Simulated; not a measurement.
# One crystal, many levels of theory: As (honeycomb bilayer), part 2 of 2

Wanted: a ladder of band gaps for As (honeycomb bilayer), from density functionals to G0W0.

Density functionals, hybrids and G0W0, plane waves, PAW. Known limits of the many-body steps: finite bands, screening cutoff and k mesh; no spin-orbit coupling in G0W0.

So far. Step 4 (HSE06 on the 6×6×1 mesh): Over mesh and listed points the gap is 0.838 eV, from k = (0.067, 0.067, 0.000) to k = (0.350, 0.000, 0.000). The least direct gap found is 1.748 eV, at k = Γ. On the 6×6×1 mesh alone the same run gives 1.063 eV, so that mesh misses an edge of HSE06: 1.063 − 0.838 = +0.225 eV. HSE06 against PBE: 0.838 − 0.390 = +0.448 eV, with the same mesh, files and cutoff, and both edges at the same k points.

In doubt: masses and optical values from hybrid runs of this build are listed as unsure (step 6), which bears on the screening that GW takes from such a start.

### 6. G0W0@HSE06, 6×6×1 mesh, 264 empty bands, screening to 45 eV, PAW set soft_1 files

This step: G0W0 on HSE06, plane waves, PAW; PAW set soft_1.

Input file input.yaml:

```yaml
crystal:
  lattice:
    - [3.6140216397, 0.0, 0.0]
    - [-1.8070108198, 3.1298345498, 0.0]
    - [0.0, 0.0, 34.1]
  atoms:
    - { symbol: As, position: [0.3333333333, 0.6666666667, 0.4605382357] }
    - { symbol: As, position: [0.6666666667, 0.3333333333, 0.4201710898] }
    - { symbol: As, position: [0.3333333333, 0.6666666667, 0.5798289102] }
    - { symbol: As, position: [0.0, 0.0, 0.5393127321] }
  periodic: [true, true, false]
kpoints:
  mp_grid: { grid: [6, 6, 1] }
hamiltonian:
  xc: hse06
  pseudopotentials: { kind: paw, paw: { folder: soft_1 } }
scf:
  occupations: { method: fixed }
gw:
  n_empty_bands: 264
  ecut_chi: 45
  qp_bands: [v2, c2]
  qp_kpoints: band_edges
  screening: { model: contour_deformation }
```

Command:

```
> dft run input.yaml --threads 4 --pin off --max-ram 17510MiB --backend cpu --events-out ev --progress --plain --runs-dir out
```

Numbers of over 12 decimals in the logs are rounded to 6 here.

The program printed:

```text
[...]
Crystal: 4 atoms, lattice volume = 385.715 Å³
Basis set: ecut = 420 eV, 7433 PW (Γ)
Bands: 36, of which v1, the nominal top of the filled ones, is band 30 counted from 1 (29 counted from 0)
Symmetry: 6 space group operations
[...]
k-points: 7 of 36 (time reversal used)
[...]
1    31     -2.9580    -9.1541    -3.1524   -12.7748  0.7725    -2.4848    -2.4897  root
     1    32     -2.6186    -8.8438    -3.1339   -12.4164  0.7703    -2.1774    -2.1799  root
[...]
6    29     -8.0029   -15.6477     2.0421   -13.7097  0.7350    -7.8998    -7.8988  root
     6    30     -7.3563   -15.8480     1.7964   -14.1812  0.7416    -7.2273    -7.2268  root
     6    31     -3.4698    -7.5318    -3.0300   -10.8648  0.7731    -3.1650    -3.1668  root
     6    32     -3.0351    -7.8592    -3.1120   -11.3185  0.7706    -2.6869    -2.6878  root
[key lines of the parts left out:]
Free energy (F): -19428.918866 eV
Fermi energy:    -5.040714 eV
```

Elapsed: 8.2 min, on 4 threads of Arm Neoverse V1, shared host; peak memory 5 GiB.

Numbers from this step:

* bands summed: 294
* plane waves in the screening matrix: 223
* G0W0 gap over the corrected points: 1.385 eV
* k of the valence top: 0, 0.1667, 0
* k of the conduction bottom: 0, 0.3333, 0
* starting gap on the mesh: 1.063 eV
* Z at the valence top: 0.7692
* Z at the conduction bottom: 0.7794
* least direct G0W0 gap over the corrected points: 2.284 eV

Over 5 of 7 irreducible mesh points the G0W0 gap is 1.385 eV, from k = (0.000, 0.167, 0.000) to k = (0.000, 0.333, 0.000). The HSE06 gap of this run on the mesh is 1.063 eV. Other states bound it: the two that bound the G0W0 gap lie 1.090 eV apart in HSE06, so state for state the correction is 1.385 − 1.090 = +0.295 eV, while gap against gap it is 1.385 − 1.063 = +0.322 eV. G0W0@HSE06 against G0W0@PBE with 598 bands: 1.385 − 1.199 = +0.186 eV. The runs also differ in empty bands (568 and 264) and screening cutoff (eV) (75.0 and 45), so how much of this comes from the start alone is not known.

### 7. Gap and time by level

Each gap is the least one over the points named; times are wall times on shared hosts, not benchmarks. A G0W0 time includes the run's own self-consistent start. Runs with listed points see these and the mesh alone, so an edge that moves elsewhere is missed. Rows marked * are further runs, not shown as steps, whose inputs differ from the G0W0 step on the same start in the columns given; solver thresholds can differ too.

| level | mesh | files, cutoff | bands summed, screening | points | gap (eV) | valence top | conduction bottom | least direct gap (eV) | time |
| --- | --- | --- | --- | --- | --- | --- | --- | --- | --- |
| PBE | 6×6×1 | soft_1 PAW, 420 eV | - | mesh and path | 0.390 | (0.067, 0.067, 0.000) | (0.350, 0.000, 0.000) | 1.194 | 7.6 s |
| PBE+SOC | 6×6×1 | soft_1 PAW, 420 eV | - | mesh and listed points | 0.367 | (0.067, 0.067, 0.000) | (0.350, 0.000, 0.000) | 1.161 | 31 s |
| HSE06 | 6×6×1 | soft_1 PAW, 420 eV | - | mesh and listed points | 0.838 | (0.067, 0.067, 0.000) | (0.350, 0.000, 0.000) | 1.748 | 2.2 min |
| G0W0@PBE* | 6×6×1 | soft_1 PAW, 420 eV | 259, 41 eV | 5 of 7 irreducible mesh points | 1.078 | (0.000, 0.167, 0.000) | (0.000, 0.333, 0.000) | 1.928 | 1.8 min |
| G0W0@PBE | 6×6×1 | soft_1 PAW, 420 eV | 598, 75 eV | 5 of 7 irreducible mesh points | 1.199 | (0.000, 0.167, 0.000) | (0.000, 0.333, 0.000) | 1.955 | 12 min |
| G0W0@HSE06 | 6×6×1 | soft_1 PAW, 420 eV | 294, 45 eV | 5 of 7 irreducible mesh points | 1.385 | (0.000, 0.167, 0.000) | (0.000, 0.333, 0.000) | 2.284 | 8.2 min |

### 8. Summary of results

```json
{
 "PBE, over mesh and path": "0.390 eV",
 "PBE+SOC, over mesh and listed points": "0.367 eV",
 "HSE06, over mesh and listed points": "0.838 eV",
 "G0W0@PBE (598 bands, 6×6×1), over 5 of 7 irreducible mesh points": "1.199 eV",
 "G0W0@HSE06, over 5 of 7 irreducible mesh points": "1.385 eV",
 "known limits": "finite bands, screening cutoff and k mesh; no spin-orbit coupling in G0W0"
}
```

**Reading.** The rows run from 0.367 eV (PBE+SOC) to 1.385 eV (G0W0@HSE06). They differ in bands and screening cutoff of G0W0 and the points over which the gap was sought as well as in level, so only pairs that share these are like for like. PBE+SOC against PBE: 0.367 − 0.390 = −0.023 eV, with the same mesh, set of files (read in its fully relativistic form for the spin-orbit run) and cutoff, and both edges at the same k points. The spin-orbit run sees mesh and listed points alone, so its gap is an upper bound: the coupling can move an edge off these points, the more so as this crystal has no centre of inversion, and the change over the zone, its sign included where it is small, is not known. HSE06 against PBE: 0.838 − 0.390 = +0.448 eV, with the same mesh, files and cutoff, and both edges at the same k points. G0W0@PBE (598 bands, 6×6×1) moves the gap of its own start on the mesh by 1.199 − 0.619 = +0.580 eV, between the same two levels. Over mesh and path, PBE puts the valence top at k = (0.067, 0.067, 0.000) and conduction bottom at k = (0.350, 0.000, 0.000), where no G0W0 correction was computed. The G0W0 gap over the whole zone is therefore not known from this run; at its settings it can only be equal to or under the 1.199 eV found, and no correction is carried over from another point. For the start itself the gap is 0.390 eV over mesh and path and 0.619 eV on the mesh of the G0W0 run. G0W0@HSE06 moves the gap of its own start on the mesh by 1.385 − 1.063 = +0.322 eV, with other states at the edges (they lie 1.090 eV apart at the start). Over mesh and listed points, HSE06 puts the valence top at k = (0.067, 0.067, 0.000) and conduction bottom at k = (0.350, 0.000, 0.000), where no G0W0 correction was computed. The G0W0 gap over the whole zone is therefore not known from this run; at its settings it can only be equal to or under the 1.385 eV found, and no correction is carried over from another point. For the start itself the gap is 0.838 eV over mesh and listed points and 1.063 eV on the mesh of the G0W0 run. What spin-orbit coupling does to the G0W0 levels was not computed, so no sum with the G0W0 gap is formed. For G0W0@PBE: from 259 bands and 41 eV to 598 bands and 75 eV the gap moves by 1.199 − 1.078 = +0.121 eV; bands and screening cutoff rise together, so their parts are not told apart. Two runs can't test a law of convergence, so the limit is not known. The other G0W0 rows are shown at one basis each (294 bands), so their distance from the limit is not known here. The G0W0 runs are scalar-relativistic. No pair of G0W0 runs that differ in the mesh alone is shown (6×6×1 is a supercell whose nearest images lie 22 Å apart), so the error from the mesh is not known here. G0W0 is shown with one set of atomic data (soft_1 PAW), so the error from the files is not known here.

[Paths, hosts, dates, memory and timing lines, banners, echoed tables and standing remarks are left out of the program output.]

[Logs are printed without paths, hosts, clocks, repeated set-up lines and the standing remarks that a program may print on its own settings, such as how far it seeks lower states.]

[Runs of the session that timed out or met a known fault of the program may be left out.]

[Cells called generated may have been cut or substituted from an entry of the Crystallography Open Database or the Materials Project.]

[Hosts, paths, dates, database ids (printed as entryN), source tags and the programs' standing remarks are cut or masked in the printed files.]
